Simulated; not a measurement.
# Si/Ge superlattices of n and n atomic layers along [001]: modes against thickness

Aim: how do the zone-centre modes of Si/Ge superlattices of n and n atomic layers along [001] change with n?

Method: DFT LDA, scalar-relativistic, plane waves, PAW; PAW set soft_1.

This is a report of a sequence of runs, with most program output left out.

The structure was built from a prototype and need not be the compound's stable phase.

**1. The starting structure**

The structure is tetragonal, space group I-4m2 (No. 119). The conventional cell has a = 3.921 Å, b = 3.921 Å, c = 38.815 Å, α = 90.00°, β = 90.00°, γ = 90.00°. Nearest to Si lie 2 Ge at 2.40 Å and 2 Si at 2.40 Å. Si has 4 Si at 2.40 Å nearest. Nearest to Si lie 4 Si at 2.40 Å. Nearest to Ge lie 2 Ge at 2.40 Å and 2 Si at 2.40 Å. Nearest to Ge lie 4 Ge at 2.40 Å. Farther neighbours are not listed.

**2. First relaxation: n = 7**

Cell and atoms are relaxed together, until forces and stress fall under their thresholds.

The cell for n = 7 and its atoms are relaxed.

Contents of input.yaml:

```yaml
crystal:
  lattice:
    - [3.92091, 0.0, 0.0]
    - [0.0, 3.92091, 0.0]
    - [1.96045, 1.96045, 19.4075]
  atoms:
    - { symbol: Si, position: [0.0, 0.0, 0.0] }
    - { symbol: Si, position: [0.464286, 0.964286, 0.071429] }
    - { symbol: Si, position: [0.428571, 0.428571, 0.142857] }
    - { symbol: Si, position: [0.892857, 0.392857, 0.214286] }
    - { symbol: Si, position: [0.857143, 0.857143, 0.285714] }
    - { symbol: Si, position: [0.321429, 0.821429, 0.357143] }
    - { symbol: Si, position: [0.285714, 0.285714, 0.428571] }
    - { symbol: Ge, position: [0.75, 0.25, 0.5] }
    - { symbol: Ge, position: [0.714286, 0.714286, 0.571429] }
    - { symbol: Ge, position: [0.178571, 0.678571, 0.642857] }
    - { symbol: Ge, position: [0.142857, 0.142857, 0.714286] }
    - { symbol: Ge, position: [0.607143, 0.107143, 0.785714] }
    - { symbol: Ge, position: [0.571429, 0.571429, 0.857143] }
    - { symbol: Ge, position: [0.035714, 0.535714, 0.928571] }
kpoints:
  mp_grid: { grid: [8, 8, 2] }
hamiltonian:
  xc: lda
  pseudopotentials: { kind: paw, paw: { folder: soft_1 }, xc_functional: pbe }
scf:
  occupations: { method: gaussian, width: 0.02 }
output:
  forces: true
  stress: true
  eigenvalues: true
relax:
  adjacent_minimum: "off"
  f_tol: 0.004
  max_steps: 80
  cell: { stress_tol: 0.04 }
```

Started as:

```console
> dft run input.yaml --threads 8 --pin off --max-ram 20480MiB --backend cpu --events-out ev --progress --plain --runs-dir out
```

Elapsed: 85 s, on 8 threads of Arm Neoverse V1, shared host; peak memory 1.6 GiB; 11 min of CPU time.

Relaxation path:

```
step  energy less that of the first step (eV)  largest force component (eV/Å)  pressure (GPa)  volume (Å³)
   1                                   0.0000                          0.4806           -1.67       298.36
   2                                  -0.1657                          0.0693           -0.29       293.16
   3                                  -0.1717                          0.0115           -0.15       292.59
   4                                  -0.1721                          0.0017           -0.01       292.11
  5*                                  -0.1713                          0.0017           -0.01       292.11
```

Relaxation steps marked * repeat the geometry before them on a plane-wave basis chosen anew for their cell, so energy and pressure can jump there.

```
conventional cell, symmetrised  before   after  change
                         a (Å)   3.921   3.894  -0.7 %
                         b (Å)   3.921   3.894  -0.7 %
                         c (Å)  38.815  38.530  -0.7 %
              volume (Å³/atom)   21.31   20.87  -2.1 %
```

The atoms that moved most (Å, as changes of fractional coordinates times the final cell):

```
atom     dx     dy      dz  length
Ge14  0.000  0.000   0.151   0.151
 Ge8  0.000  0.000  -0.151   0.151
 Si1  0.000  0.000   0.146   0.146
 Si7  0.000  0.000  -0.146   0.146
 Ge9  0.000  0.000  -0.097   0.097
Ge13  0.000  0.000   0.097   0.097
 Si6  0.000  0.000  -0.094   0.094
 Si2  0.000  0.000   0.094   0.094
```

Numbers from this step:

| Property | Result |
| --- | --- |
| pressure | -0.009327 GPa |
| volume per atom | 20.87 Å³ |
| gap on the k-mesh | 0.09599 eV |

The relaxation ends at 20.87 Å³/atom.

The cell shrank by 2.1 % in volume. From the first step to the last the energy fell by 0.171 eV, across changes of basis, and the largest move was 0.15 Å (Ge14 and 1 other atom alike).

**3. Relaxation of a member: n = 7**

The relaxation for n = 7 is finished with tight tolerances.

Contents of input.yaml:

```yaml
crystal:
  lattice:
    - [3.8939292773, 8.4551e-06, -2.59974e-05]
    - [8.4551e-06, 3.8939292773, -2.59974e-05]
    - [1.9468352213, 1.9468352213, 19.2652202558]
  atoms:
    - { symbol: Si, position: [-0.0037862223, -0.0037806466, 0.0075769785] }
    - { symbol: Si, position: [0.4618550807, 0.9618517133, 0.0763006138] }
    - { symbol: Si, position: [0.4273454363, 0.4273505796, 0.145308425] }
    - { symbol: Si, position: [0.8928602255, 0.3928540602, 0.2142857143] }
    - { symbol: Si, position: [0.8583637061, 0.8583688495, 0.2832630035] }
    - { symbol: Si, position: [0.3238625724, 0.823859205, 0.3522708147] }
    - { symbol: Si, position: [0.2894949323, 0.2895005081, 0.42099445] }
    - { symbol: Ge, position: [0.7539044915, 0.2539020715, 0.4921810372] }
    - { symbol: Ge, position: [0.7168071959, 0.716808721, 0.5663735884] }
    - { symbol: Ge, position: [0.179850551, 0.6798485863, 0.6402941715] }
    - { symbol: Ge, position: [0.1428585524, 0.1428557333, 0.7142857143] }
    - { symbol: Ge, position: [0.6058656994, 0.1058637347, 0.7882772571] }
    - { symbol: Ge, position: [0.5689055647, 0.5689070899, 0.8621978402] }
    - { symbol: Ge, position: [0.0318122142, 0.5318097943, 0.9363903914] }
kpoints:
  mp_grid: { grid: [8, 8, 2] }
hamiltonian:
  xc: lda
  pseudopotentials: { kind: paw, paw: { folder: soft_1 }, xc_functional: pbe }
scf:
  occupations: { method: gaussian, width: 0.02 }
output:
  forces: true
  stress: true
  eigenvalues: true
relax:
  adjacent_minimum: "off"
  f_tol: 0.001
  max_steps: 60
  cell: { stress_tol: 0.01 }
```

It took 57 s on 8 threads; peak memory 1.6 GiB.

Little changed from the start: no atom moved by 0.005 Å and no cell edge by 0.1 %.

Numbers from this step:

```
pressure          : -0.001548 GPa
volume per atom   : 20.86 Å³
gap on the k-mesh : 0.09583 eV
```

The largest force component left is 0.20 meV/Å.

**4. Zone-centre modes of the member: n = 7**

The force constants come from the linear response of the density to a displacement.

The zone-centre modes follow for n = 7.

Contents of input.yaml:

```yaml
crystal:
  lattice:
    - [3.8937746222, 7.2682e-06, -1.28569e-05]
    - [7.2682e-06, 3.8937746222, -1.28569e-05]
    - [1.9468223166, 1.9468223166, 19.2650030049]
  atoms:
    - { symbol: Si, position: [-0.0037860032, -0.0037824437, 0.0075813677] }
    - { symbol: Si, position: [0.4618541758, 0.9618526122, 0.076302838] }
    - { symbol: Si, position: [0.4273460367, 0.4273494811, 0.1453102433] }
    - { symbol: Si, position: [0.8928595429, 0.3928547428, 0.2142857143] }
    - { symbol: Si, position: [0.8583648047, 0.858368249, 0.2832611852] }
    - { symbol: Si, position: [0.3238616735, 0.8238601099, 0.3522685905] }
    - { symbol: Si, position: [0.2894967294, 0.289500289, 0.4209900609] }
    - { symbol: Ge, position: [0.7538997816, 0.2538998063, 0.4921852165] }
    - { symbol: Ge, position: [0.7168045511, 0.7168034433, 0.5663792944] }
    - { symbol: Ge, position: [0.1798480368, 0.6798489293, 0.6402951468] }
    - { symbol: Ge, position: [0.1428599927, 0.1428542931, 0.7142857143] }
    - { symbol: Ge, position: [0.6058653564, 0.1058662489, 0.7882762817] }
    - { symbol: Ge, position: [0.5689108425, 0.5689097346, 0.8621921341] }
    - { symbol: Ge, position: [0.0318144794, 0.5318145042, 0.936386212] }
kpoints:
  mp_grid: { grid: [8, 8, 2] }
hamiltonian:
  xc: lda
  pseudopotentials: { kind: paw, paw: { folder: soft_1 }, xc_functional: pbe }
scf:
  occupations: { method: gaussian, width: 0.02 }
output:
  eigenvalues: true
phonons:
  method: dfpt
```

Wall time 25 min (8 threads); peak memory 5.1 GiB.

This step gave:

```yaml
sum_rule_residual_before_enforcement: 6.29e-5 eV/Å²
highest_mode_at_the_zone_centre_of_this_cell_no_lo_to_term: 492.3 cm⁻¹
lowest_mode_at_the_zone_centre_of_this_cell_translations_apart: 58.1 cm⁻¹
```

Without the LO-TO term. Patterns of degenerate modes are one choice out of their space. The modes at Γ (shares of kinetic energy by element, %); the lowest 24 and highest 6 of 42:

```
mode  frequency (cm⁻¹)  Si %  Ge %
   1               0.0    28    72
   2               0.0    28    72
   3               0.0    28    72
   4              58.1    10    90
   5              58.1    10    90
   6              63.9    35    65
   7              63.9    35    65
   8              72.9    10    90
   9              72.9    10    90
  10              90.4    52    48
  11              90.4    52    48
  12              97.9    18    82
  13             109.0    56    44
  14             118.9    92     8
  15             118.9    92     8
  16             131.0    99     1
  17             131.0    99     1
  18             186.4    25    75
  19             202.9    35    65
  20             261.1    45    55
  21             262.7    10    90
  22             276.2     0   100
  23             276.2     0   100
  24             281.6     0   100
  37             466.4   100     0
  38             466.4   100     0
  39             475.5    99     1
  40             489.4   100     0
  41             489.4   100     0
  42             492.3   100     0
```

Displacements in mode 5 (58.1 cm⁻¹), the largest set to 1:
```
Si1  0.47  0.67  0.00
Si2  0.40  0.37  0.00
Si3  0.14  0.29  0.00
Si4  0.05 -0.05  0.00
Si5 -0.29 -0.14  0.00
Si6 -0.37 -0.40  0.00
Si7 -0.67 -0.47  0.00
Ge8 -0.71 -1.00  0.00
Ge9 -0.86 -0.97  0.00
Ge10-0.77 -0.31  0.00
Ge11 0.17 -0.17  0.00
Ge12 0.31  0.77  0.00
Ge13 0.97  0.86  0.00
Ge14 1.00  0.71  0.00
```

Displacements in mode 11 (90.4 cm⁻¹), the largest set to 1:
```
Si1 -0.84  0.88  0.00
Si2 -0.94 -0.32  0.00
Si3 -0.88 -0.47  0.00
Si4 -0.83 -0.83  0.00
Si5 -0.47 -0.88  0.00
Si6 -0.32 -0.94  0.00
Si7  0.88 -0.84  0.00
Ge8  1.00  0.39  0.00
Ge9 -0.20  0.47  0.00
Ge10-0.26 -0.04  0.00
Ge11-0.05 -0.05  0.00
Ge12-0.04 -0.26  0.00
Ge13 0.47 -0.20  0.00
Ge14 0.39  1.00  0.00
```

With the three translations set apart, the lowest mode of the cell is real, 58.1 cm⁻¹, and the highest lies at 492.3 cm⁻¹.

**5. First relaxation: n = 8**

The cell for n = 8 and its atoms are relaxed.

System of this step: SiGe. The structure is orthorhombic, space group Pmma (No. 51). The conventional cell has a = 3.921 Å, b = 3.921 Å, c = 22.180 Å, α = 90.00°, β = 90.00°, γ = 90.00°. Nearest to Si lie 2 Si at 2.40 Å and 2 Ge at 2.40 Å. Nearest to Si lie 4 Si at 2.40 Å. Si has 4 Si at 2.40 Å nearest. Nearest to Ge lie 2 Si at 2.40 Å and 2 Ge at 2.40 Å. Nearest to Ge lie 4 Ge at 2.40 Å. Farther neighbours are not listed.

Contents of input.yaml:

```yaml
crystal:
  lattice:
    - [3.92091, 0.0, 0.0]
    - [0.0, 3.92091, 0.0]
    - [0.0, 0.0, 22.18]
  atoms:
    - { symbol: Si, position: [0.0, 0.0, 0.0] }
    - { symbol: Si, position: [0.5, 0.0, 0.0625] }
    - { symbol: Si, position: [0.5, 0.5, 0.125] }
    - { symbol: Si, position: [0.0, 0.5, 0.1875] }
    - { symbol: Si, position: [0.0, 0.0, 0.25] }
    - { symbol: Si, position: [0.5, 0.0, 0.3125] }
    - { symbol: Si, position: [0.5, 0.5, 0.375] }
    - { symbol: Si, position: [0.0, 0.5, 0.4375] }
    - { symbol: Ge, position: [0.0, 0.0, 0.5] }
    - { symbol: Ge, position: [0.5, 0.0, 0.5625] }
    - { symbol: Ge, position: [0.5, 0.5, 0.625] }
    - { symbol: Ge, position: [0.0, 0.5, 0.6875] }
    - { symbol: Ge, position: [0.0, 0.0, 0.75] }
    - { symbol: Ge, position: [0.5, 0.0, 0.8125] }
    - { symbol: Ge, position: [0.5, 0.5, 0.875] }
    - { symbol: Ge, position: [0.0, 0.5, 0.9375] }
kpoints:
  mp_grid: { grid: [8, 8, 2] }
hamiltonian:
  xc: lda
  pseudopotentials: { kind: paw, paw: { folder: soft_1 }, xc_functional: pbe }
scf:
  occupations: { method: gaussian, width: 0.02 }
output:
  forces: true
  stress: true
  eigenvalues: true
relax:
  adjacent_minimum: "off"
  f_tol: 0.004
  max_steps: 80
  cell: { stress_tol: 0.04 }
```

Wall time 76 s (8 threads); peak memory 2.2 GiB; 9.9 min of CPU time.

Relaxation path:

```
step  energy less that of the first step (eV)  largest force component (eV/Å)  pressure (GPa)  volume (Å³)
   1                                   0.0000                          0.4805           -1.66       340.99
   2                                  -0.1961                          0.0487           -0.30       335.10
   3                                  -0.1991                          0.0133           -0.11       334.29
   4                                  -0.1994                          0.0012            0.00       333.87
  5*                                  -0.1985                          0.0013            0.00       333.87
```

Relaxation steps marked * repeat the geometry before them on a plane-wave basis chosen anew for their cell, so energy and pressure can jump there.

The run keeps the 8 symmetry operations that it works with, so distortions that break them were not tested.

```
conventional cell, symmetrised  before   after  change
                         a (Å)   3.921   3.895  -0.7 %
                         b (Å)   3.921   3.894  -0.7 %
                         c (Å)  22.180  22.016  -0.7 %
              volume (Å³/atom)   21.31   20.87  -2.1 %
```

The atoms that moved most (Å, as changes of fractional coordinates times the final cell):

```
atom     dx     dy      dz  length
 Ge9  0.000  0.000  -0.175   0.175
Ge16  0.000  0.000   0.175   0.175
 Si1  0.000  0.000   0.170   0.170
 Si8  0.000  0.000  -0.170   0.170
Ge15  0.000  0.000   0.122   0.122
Ge10  0.000  0.000  -0.122   0.122
 Si7  0.000  0.000  -0.118   0.118
 Si2  0.000  0.000   0.118   0.118
```

Numbers from this step:

* pressure: -0.003669 GPa
* volume per atom: 20.87 Å³
* gap on the k-mesh: 0.05571 eV

The relaxation ends at 20.87 Å³/atom.

The cell shrank by 2.1 % in volume. First to last step the energy falls by 0.199 eV, across changes of basis; the largest move, 0.18 Å, is that of Ge9 and 1 other atom alike.

(Part 1 of 2 ends here.)

[Logs are printed without paths, hosts, clocks, repeated set-up lines and the standing remarks that a program may print on its own settings, such as how far it seeks lower states.]

[Hosts, paths, dates, database ids (printed as entryN), source tags and the programs' standing remarks are cut or masked in the printed files.]
